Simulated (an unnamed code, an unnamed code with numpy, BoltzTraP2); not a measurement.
# Strain and the band edges of Ca2TeS (invented, CuAu-ordered zincblende type), part 2 of 2

What does a small strain do to the gap and valleys of Ca2TeS (invented, CuAu-ordered zincblende type)? The cell was relaxed beforehand at this level; its volume lies 7.0 % under that of the starting entry.

unnamed code; DFT PBE, scalar-relativistic, plane waves, PAW.

So far. Step 5 (Strained cell: uniform, -0.5 %): The pressure is 0.48 GPa.

## 9. Strained cell: along z, -0.5 %

The opposite sign, so that central differences cancel the even orders.

The cell differs from the one that the last finished run ended in (c 6.593 → 6.528 Å).

Input file input.yaml:

```yaml
crystal:
  lattice:
    - [4.7693155923, 0.0, 0.0]
    - [0.0, 4.7693155923, 0.0]
    - [0.0, 0.0, 6.5276276854]
  atoms:
    - { symbol: S, position: [0.0, 0.0, 0.0] }
    - { symbol: Te, position: [0.5, 0.5, 0.5] }
    - { symbol: Ca, position: [0.0, 0.5, 0.2130866902] }
    - { symbol: Ca, position: [0.5, 0.0, 0.7869133098] }
kpoints:
  mp_grid: { grid: [6, 6, 4] }
hamiltonian:
  xc: pbe
scf:
  occupations: { method: gaussian, width: 0.01 }
  n_extra_bands: 7
output:
  forces: true
  stress: true
  eigenvalues: true
  eigenstates:
    kpoints: [[0.0, 0.0, 0.0], [0.5, 0.5, 0.0], [0.0, 0.5, 0.0], [0.5, 0.0, 0.0]]
  write_potential: true
  volumetric_format: npy
relax:
  adjacent_minimum: "off"
  f_tol: 0.002
  max_steps: 30
```

Run with:

```console
> dft run input.yaml --threads 2 --pin off --max-ram 5120MiB --backend cpu --events-out ev --progress --plain --runs-dir out
```

Numbers of over 12 decimals in the logs are rounded to 6 here.

The program printed:

```text
[...]
Crystal: 4 atoms, lattice volume = 148.480 Å³
Basis set: ecut = 420 eV, 2933 PW (Γ), exchange–correlation on 64×64×90 points (8 copies of the dense FFT grid, shifted against one another)
Bands: 28, of which v1, the nominal top of the filled ones, is band 21 counted from 1 (20 counted from 0)
Symmetry: 8 space group operations
[...]
k-point 29: bands = [... 17 lower, 2.5027, 2.5027, 2.6394, 2.8511, 6.3094, 6.8395, 7.4802, 7.4802, ... 3 higher]
--- Relaxed structure (3 steps of the walk, 3 accepted, 0 SCFs on fresh bases) ---
  F+E_penalty+E_count = -11522.27628219 eV   max|allowed force component| = 3.560e-5 eV/Å
  atoms:
    - { symbol: S, position: [0, 0.0, 0] }
    - { symbol: Te, position: [0.5, 0.5, 0.500000] }
    - { symbol: Ca, position: [0, 0.5, 0.212689] }
    - { symbol: Ca, position: [0.5, 0.0, 0.787311] }
[key lines of the parts left out:]
SCF converged after 5 iterations
Free energy (F): -11522.276282 eV
Fermi energy:    4.573239 eV
P = ⅓ Tr σ = 0.1473 GPa (1.473 kbar)
```

Wall time 19 s (2 threads of Arm Neoverse V1, shared host); peak memory 0.42 GiB.

From the run's Fermi level; bands 1 to 21 are filled. Levels at the listed points:

```
 k1   k2  k3  band 19 (eV)  band 20 (eV)  band 21 (eV)  band 22 (eV)  band 23 (eV)  band 24 (eV)
  0    0   0        -1.729        -1.222        -1.222         1.108         2.235         2.984
0.5  0.5   0        -1.682        -1.682        -1.608         1.426         1.958         3.013
  0  0.5   0         -2.24        -1.938        -1.108         2.286         2.821         3.092
0.5    0   0         -2.24        -1.938        -1.108         2.286         2.821         3.092
```

## 10. Deformation potentials

Levels of different cells share no zero. Differences between bands need none; single edges are taken against the potential at the nuclei and a deep semicore band.

This step: DFT PBE, scalar-relativistic, plane waves, PAW (unnamed code with numpy post-processing).

This step gave:

```yaml
modulus_for_uniform_scaling_voigt: 31.3 GPa
conduction_volume_potential: 2.858 eV, from the deepest semicore band
valence_volume_potential: 3.438 eV, from the deepest semicore band
longitudinal_constants: 42.4, 42.4, 29.1 GPa, along x, y and z of the run's Cartesian frame, ions relaxed
effective_acoustic_potentials: 2.75, 4.36 eV, electrons and holes, as the scattering model takes them: the volume part, with a shear part where a uniaxial potential or b and d were obtained; below cubic symmetry the r.m.s. over the strain directions that were run, each counted once
bulk_modulus: 29 GPa
volume_deformation_potential_of_the_gap: -0.58 eV, dE_gap/dlnV
pressure_coefficient_of_the_gap: 121 meV/GPa
```

Central differences at +-0.005; hydro per unit volume strain; mean over a degenerate set; potential at the nuclei: smooth potential under a Gaussian of 0.2 Å, mean over atoms; neither reference gives absolute potentials. Deformation, by row:

```
strain        band  point  kx (Å⁻¹)  ky (Å⁻¹)  kz (Å⁻¹)  dE/d(strain), from the electrostatic potential at the nuclei (eV)  the same from the deepest semicore band (eV)  lowest branch less the mean (eV)  highest branch less the mean (eV)
 hydro  conduction      Γ         0         0         0                                                              1.335                                         2.858                                 -                                  -
 hydro  conduction      M    -0.659    -0.659         0                                                              2.594                                         4.117                                 -                                  -
 hydro     valence      X         0    -0.659         0                                                              1.915                                         3.438                                 -                                  -
    xx  conduction      Γ         0         0         0                                                              1.598                                         3.176                                 -                                  -
    xx  conduction      M    -0.659    -0.659         0                                                              2.352                                          3.93                                 -                                  -
    xx     valence      X         0    -0.659         0                                                              -1.05                                         0.528                                 -                                  -
    xx     valence      X    -0.659         0         0                                                              2.995                                         4.573                                 -                                  -
    zz  conduction      Γ         0         0         0                                                              0.796                                         2.235                                 -                                  -
    zz  conduction      M    -0.659    -0.659         0                                                              3.069                                         4.508                                 -                                  -
    zz     valence      X         0    -0.659         0                                                              3.805                                         5.243                                 -                                  -
```

One per cent more volume, by uniform scaling, moves the gap of 2.20 eV by -6 meV.

## 11. What came out

| Item | Value |
| --- | --- |
| modulus for uniform scaling (Voigt) | 31.3 GPa |
| conduction volume potential | 2.858 eV, from the deepest semicore band |
| valence volume potential | 3.438 eV, from the deepest semicore band |
| longitudinal constants | 42.4, 42.4, 29.1 GPa, along x, y and z of the run's Cartesian frame, ions relaxed |
| effective acoustic potentials | 2.75, 4.36 eV, electrons and holes, as the scattering model takes them: the volume part, with a shear part where a uniaxial potential or b and d were obtained; below cubic symmetry the r.m.s. over the strain directions that were run, each counted once |
| bulk modulus | 29 GPa |
| volume deformation potential of the gap | -0.58 eV, dE_gap/dlnV |
| pressure coefficient of the gap | 121 meV/GPa |

What this shows: The gap changes by -0.58 eV per unit of uniform volume strain, and by 121 meV per GPa of hydrostatic pressure. Uniform shrinking of the cell opens the gap. Pressure strains the axes unevenly, so the pressure coefficient follows from the strain along each axis and is not the volume potential over the bulk modulus. Differences between bands need no reference. Shifts of a single edge depend on the reference, and neither one used here is absolute. Spin–orbit coupling is left out, which can shift and split bands of the heavier elements. The structure was built on a prototype and is not known to exist; its stability against other structures was not tested. Below cubic symmetry pressure strains the axes unequally, so the pressure coefficient is built from the potentials along the axes and differs from −a/B.

[Launcher and loader lines and one remark on files are left out of these logs.]

[Logs are printed without paths, hosts, clocks, repeated set-up lines and the standing remarks that a program may print on its own settings, such as how far it seeks lower states.]

[Hosts, paths, dates, database ids (printed as entryN), source tags and the programs' standing remarks are cut or masked in the printed files.]
